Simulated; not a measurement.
## 2H-TaSeTe monolayer: dipole of the cell against applied field, fitted and tested on a withheld row

System: 2H-TaSeTe monolayer, 1 Te, 1 Ta and 1 Se in the cell. Cell as run: a = 3.547, b = 3.547, c = 21.507 Å, angles 90.0, 90.0, 120.0°, 3 atoms. From the study “2H-TaSeTe monolayer in a perpendicular field”.

Method: plane-wave DFT, PBE-D3(BJ), built-in PAW; response to a field along the normal, atoms held. The program's warnings: xc potential rough in thin density. There is no gap over 0.03 eV, with or without the field. The first relaxation ran with spin and lost its moment, and the later runs have none; other magnetic states were not tried. Spin-orbit coupling is left out, which matters for the bands of elements this heavy.

The table, with one value held back:

```tsv
applied field (V/Å)	dipole of the cell (e·Å)
-0.05	-0.0328
0	-0.0149
0.05	0.0029
0.1	0.0208
0.2	0.0565
0.3	?
```

**Question.** Choose a law, fit it, and give the withheld dipole of the cell (applied field = 0.3 V/Å).

**Law.** In a weak field the induced dipole is proportional to the field, so the points should lie on a straight line whose intercept is the permanent dipole. In symbols, p = c0 + c1 F, with dipole of the cell in e·Å.

**Fit.** Least squares on 5 rows: the means are 0.06 for F and 0.0065 for the value; the sums about the means are Sxx = 0.037 and Sxy = 0.013215. So c1 = Sxy/Sxx = 0.357162 and c0 = 0.0065 − c1 × 0.06 = -0.01493.

```tsv
applied field (V/Å)	computed	fit	computed − fit
-0.05	-0.0328	-0.03279	-0.00001
0	-0.0149	-0.01493	0.00003
0.05	0.0029	0.00293	-0.00003
0.1	0.0208	0.02079	0.00001
0.2	0.0565	0.05650	0.00000
```

The slope, 0.357 e Å²/V, is the response of the cell; times 14.40 eV Å it is a polarisability volume α of 5.14 Å³. Over the cell's area of 10.9 Å², 4πα/A = 5.93 Å, which in a slab model is d (1 − 1/ε).

**Prediction.** At applied field = 0.3 V/Å the law predicts 0.09222 e·Å. The computed value is 0.0923 e·Å, 0.00008 above the prediction (0.1 % of it). The row lies beyond the fitted rows, so this is an extrapolation. The miss is 4 times the rms residual of the fit, 0.00002.

Measured cost of this study's runs, whether or not they are used above (PBE-D3(BJ), TaTeSe, 3 atoms, k-mesh 12×12×1, cutoff 420 eV), all on 4 threads of Intel Xeon Platinum 8559C (Emerald Rapids), shared host:

| run | runs | wall time |
| --- | --- | --- |
| SCF, bands and DOS | 2 | 9.3 to 9.8 s each |
| SCF and bands | 4 | 3.8 to 3.9 s each |

[Logs are printed without paths, hosts, clocks, repeated set-up lines and the standing remarks that a program may print on its own settings, such as how far it seeks lower states.]

[Hosts, paths, dates, database ids (printed as entryN), source tags and the programs' standing remarks are cut or masked in the printed files.]

[Maps of the electrostatic potential energy from the program leave out the sawtooth potential of an applied field or a dipole correction, so their vacuum need not be flat; planar profiles and work functions include it.]
